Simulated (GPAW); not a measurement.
Records of electronic-structure calculations. Some values are withheld and marked by numbers in brackets.

```xyz
5
Lattice="2.915 0.000 0.000 -1.458 2.524 0.000 0.000 0.000 20.928" Properties=species:S:1:pos:R:3 subject="Screening of a field by Cr2NOS MXene monolayer" method="GPAW, PAW setups; slab in vacuum (and 2 further levels or steps)" program="GPAW 26.7.0" settings_of_one_run="mode pw, cutoff 500 eV, PBE, k mesh (12, 12), fermi-dirac smearing, smearing width 0.05 eV, nbands 160, dipole on, probe 5.8 Å, vac 8 Å, collinear spin, starting moments 0 2 0 2 0 μB" cost="10 runs, 2.4 h in all on 1 thread of Arm Neoverse V1, shared host (the runs of this entry)" notes="The relaxation of atoms and cell ran in a fully periodic cell without the dipole layer, so the atoms of this polar layer felt a small spurious field. One magnetic start was tried; another order may lie lower. The layer’s cell and atoms come from the relaxation; spin-orbit coupling and temperature are left out." work_function_upper_and_lower_face="6.568 and 4.936 eV" dipole_along_the_normal="-0.0665 e Å" induced_dipole_per_field="[1]" out_of_plane_polarisability_per_area_alpha_eps_0_a="6.57 Å"
S     0.000    1.683    8.000
Cr    1.458    0.842    9.564
N     0.000    0.000   10.707
Cr    0.000    1.683   12.010
O     1.458    0.842   12.928
```

**Question.** What are the withheld values?

[1] induced dipole per field (Cr2NOS MXene monolayer): 0.267 e Å per V/Å. The field induces 0.267 e Å per V/Å, a polarisable thickness α/(ε0 A) of 6.57 Å beside 4.93 Å between the outermost nuclei. A perfect conductor would give the distance between its two image planes; a dielectric of thickness t gives t(1 - 1/ε).

[Logs are printed without paths, hosts, clocks, repeated set-up lines and the standing remarks that a program may print on its own settings, such as how far it seeks lower states.]

[Hosts, paths, dates, database ids (printed as entryN), source tags and the programs' standing remarks are cut or masked in the printed files.]
